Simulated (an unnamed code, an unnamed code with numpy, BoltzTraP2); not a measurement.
## NaLiH2 (invented, started as alpha-NaFeO2): Seebeck coefficient, 300 K against p-type doping, fitted and tested on a withheld row

System: NaLiH2 (invented, started as alpha-NaFeO2), 1 Li, 1 Na and 2 H in the cell, space group R-3m. Cell as run: a = 5.321, b = 5.321, c = 5.321 Å, angles 33.4, 33.4, 33.4°, 4 atoms. From the study “Carriers in NaLiH2 (invented, started as alpha-NaFeO2)”.

Method: DFT LDA, scalar-relativistic, plane waves, PAW (unnamed code). Settings shared by all rows: cutoff 420 eV. A second conduction valley lies only 0.026 eV higher, about kT at 300 K or less and within the error of the functional, so it shares the electrons and the place of the minimum is not settled. Semilocal functionals usually give gaps that are too small, and light masses that are too light along with them. The structure was built on a prototype and is not known to exist; its stability against other structures was not tested.

Boltzmann transport in rigid bands with a constant relaxation time, without phonon drag. Mean of the diagonal.

Computed values, one withheld:

```tsv
p-type doping (cm⁻³)	Seebeck coefficient, 300 K (μV/K)
1.000e17	976.8
1.000e18	778.4
3.000e18	683.7
1.000e19	580.0
3.000e19	485.3
1.000e20	?
3.000e20	286.5
1.000e21	182.1
```

Q: Choose a law, fit it, and give the withheld Seebeck coefficient, 300 K (p-type doping = 1.000e20 cm⁻³).

**Law.** For a non-degenerate semiconductor the Seebeck coefficient moves by (k/e) ln 10 = 198 μV/K for each decade of carriers, a straight line in log10 n. Only rows with |S| over 200 μV/K (a picked bound, near the onset of degeneracy) and past any maximum of |S| are used. In symbols, S = c0 + c1 log10 n, with Seebeck coefficient, 300 K in μV/K.

**Fit.** Least squares on 6 rows: the means are 18.7385 for log10 n and 631.783 for the value; the sums about the means are Sxx = 7.27229 and Sxy = -1443.66. So c1 = Sxy/Sxx = -198.515 and c0 = 631.783 − c1 × 18.7385 = 4351.65.

```tsv
p-type doping (cm⁻³)	log10 n	computed	fit	computed − fit
1.000e17	17	976.8	976.89	-0.10
1.000e18	18	778.4	778.38	0.02
3.000e18	18.477	683.7	683.69	0.01
1.000e19	19	580.0	579.86	0.14
3.000e19	19.477	485.3	485.17	0.13
3.000e20	20.477	286.5	286.66	-0.16
```

The slope is -199 μV/K a decade, 100 % of the non-degenerate 198.

**Prediction.** At p-type doping = 1.000e20 cm⁻³, log10 n = 20, so the law predicts 381.35 μV/K. The computed value is 381.4 μV/K, within one unit of its last digit of the prediction. The row lies between fitted rows, so this is an interpolation. The miss is of the size of the rounding of the printed values.

Measured cost of this study's runs, whether or not they are used above (unnamed code, NaLiH2, 4 atoms, cutoff 420 eV), all on 2 threads of Arm Neoverse V2, shared host:

| run | level | k-mesh | dense mesh | runs | wall time |
| --- | --- | --- | --- | --- | --- |
| SCF | LDA | 6×6×6 | – | 1 | 0.56 s |
| cell relaxation | LDA | 9×9×9 | – | 3 | 2.3 to 9.2 s each |
| SCF | LDA, spin-orbit | 9×9×9 | – | 1 | 4.7 s |
| SCF, dense-mesh levels and bands, from a saved state | LDA | 9×9×9 | 18×18×18 | 1 | 6.3 s |
| SCF and states at listed k-points, from a saved state | LDA | 9×9×9 | – | 3 | 1.5 to 3 s each |

[Launcher and loader lines and one remark on files are left out of these logs.]

[Logs are printed without paths, hosts, clocks, repeated set-up lines and the standing remarks that a program may print on its own settings, such as how far it seeks lower states.]

[Hosts, paths, dates, database ids (printed as entryN), source tags and the programs' standing remarks are cut or masked in the printed files.]
